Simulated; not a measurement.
# A thicker film of LiBr (110) from two thinner ones

In a field along its normal an insulating film takes a dipole p. Written as a length, p/(ε₀AE), it should grow by 1 − 1/ε for each ångström added.

How it was computed: unnamed code, plane waves with PAW datasets (the program's set soft_2), PBEsol; rocksalt films relaxed at a bulk in-plane lattice constant near the measured one, then held in weak fields of both signs with a dipole correction (A is the cell's area, E the outer field).

```
     run  distance between the outer atoms (Å)  p/(ε₀AE) (Å)
 5 units                                 7.633         7.296
 8 units                                13.376        11.371
12 units                                20.947             ?
```

Q: Estimate the withheld value from the rows shown.

Two rows fix a line: slope = (11.371 − 7.296) / (13.376 − 7.633) = 0.7096, intercept 1.8795. That slope means ε = 1/(1 − 0.7096) = 3.44. At 20.947 it gives 0.7096 × 20.947 + 1.8795 = 16.743 Å, beyond the rows fitted. Rounding of the rows alone allows about ±0.003 Å there; two rows can't show whether the line holds.

The run itself gives 16.797 Å: a miss of +0.054 Å, or 0.3 % of the value. The length is met to within 1 %, though ε is more sensitive than the length: the two thickest films give ε = 3.53.

**Limits.** This is the electronic response alone. A unit is one step of the cut along the normal (a plane, a pair of planes or a cell), and the layers relax along it, away from their bulk spacing where the functional's lattice constant differs from the one held.

Measured cost of this study's runs, whether or not they are used above (PBEsol, LiBr, k-mesh 8×6×1, cutoff 420 eV), all on 4 threads of Arm Neoverse V1, shared host:

| run | atoms | runs | wall time |
| --- | --- | --- | --- |
| relaxation of atoms | 10 | 3 | 42 to 45 s each |
| SCF | 10 | 3 | 13 to 15 s each |
| relaxation of atoms | 16 | 1 | 1.9 min |
| SCF | 16 | 3 | 29 to 34 s each |
| relaxation of atoms | 24 | 3 | 2.7 to 4.2 min each |
| SCF and DOS | 24 | 1 | 70 s |
| SCF | 24 | 2 | 77 s each |

[Logs are printed without paths, hosts, clocks, repeated set-up lines and the standing remarks that a program may print on its own settings, such as how far it seeks lower states.]
